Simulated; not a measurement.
# NaI (model cell, started as zinc blende): heat capacity C_V against temperature, fitted and tested on a withheld row

System: NaI (model cell, started as zinc blende), 1 Na and 1 I in the cell, space group F-43m. Cell as run: a = 4.991, b = 4.991, c = 4.991 Å, angles 60.0, 60.0, 60.0°, 2 atoms. From the study “NaI (model cell, started as zinc blende): phonons and vibrational spectra”.

Method: DFT PBEsol, scalar-relativistic, plane waves, PAW. Settings shared by all rows: cutoff 420 eV, 6×6×6 k-mesh, 2×2×2 q-mesh, fixed occupations. The program's warnings: phonon interpolation lacks quadrupole term. Without the field, the optical modes at Γ form one degenerate level at 140 cm⁻¹. With the macroscopic field of the longitudinal modes the top of the zone-centre spectrum lies at 177 cm⁻¹, against 140 cm⁻¹ without it. Spin-orbit coupling is left out, which can matter for the heavy elements here. The starting cell was built on a prototype and not taken from a measurement, so the phase need not exist. These are harmonic frequencies at zero temperature: anharmonic shifts, linewidths and thermal expansion are left out.

Harmonic thermodynamic functions per atom, from the density of states. Interpolated from a 2×2×2 q mesh.

Results; the value marked ? is withheld:

```tsv
temperature (K)	heat capacity C_V (J/mol-atom/K)
0	0.00
50	14.57
100	20.80
200	23.74
300	24.39
400	?
500	24.74
600	24.80
700	24.84
800	24.86
900	24.88
1000	24.89
```

**Question.** Fit the rows given and predict the heat capacity C_V at temperature = 400 K.

**Law.** At high temperature the harmonic heat capacity approaches 3R as C_V = 3R (1 − Θ²/20T² + b/T⁴), a parabola in 1/T², with Θ the second-moment Debye temperature. Only rows above 0.85 × 3R are used. In symbols, C_V = c0 + c1 w + c2 w², w = 10⁴/T², with heat capacity C_V in J/mol-atom/K.

**Fit.** Least squares on 8 rows gives c0 = 24.9413, c1 = -5.0855 and c2 = 1.1208.

```tsv
temperature (K)	w	computed	fit	computed − fit
200	0.25	23.74	23.740	0.000
300	0.11111	24.39	24.390	0.000
500	0.04	24.74	24.740	0.000
600	0.027778	24.80	24.801	-0.001
700	0.020408	24.84	24.838	0.002
800	0.015625	24.86	24.862	-0.002
900	0.012346	24.88	24.879	0.001
1000	0.01	24.89	24.891	-0.001
```

The intercept, 24.94, stands against 3R = 24.94 J/(mol K). From the linear term, Θ = √(−20 × 10⁴ c1 / c0) = 202 K.

**Prediction.** At temperature = 400 K, w = 0.0625, so the law predicts 24.628 J/mol-atom/K. The computed value is 24.63 J/mol-atom/K, within one unit of its last digit of the prediction. The row lies between fitted rows, so this is an interpolation. The miss is of the size of the rounding of the printed values.

Run time: 2.4 min on 4 threads of Intel Xeon 6975P-C (Granite Rapids), shared host (DFPT phonons and Raman tensors, PBEsol, NaI, 2 atoms, k-mesh 6×6×6, cutoff 420 eV, q-mesh 2×2×2).

[Logs are printed without paths, hosts, clocks, repeated set-up lines and the standing remarks that a program may print on its own settings, such as how far it seeks lower states.]

[Hosts, paths, dates, database ids (printed as entryN), source tags and the programs' standing remarks are cut or masked in the printed files.]
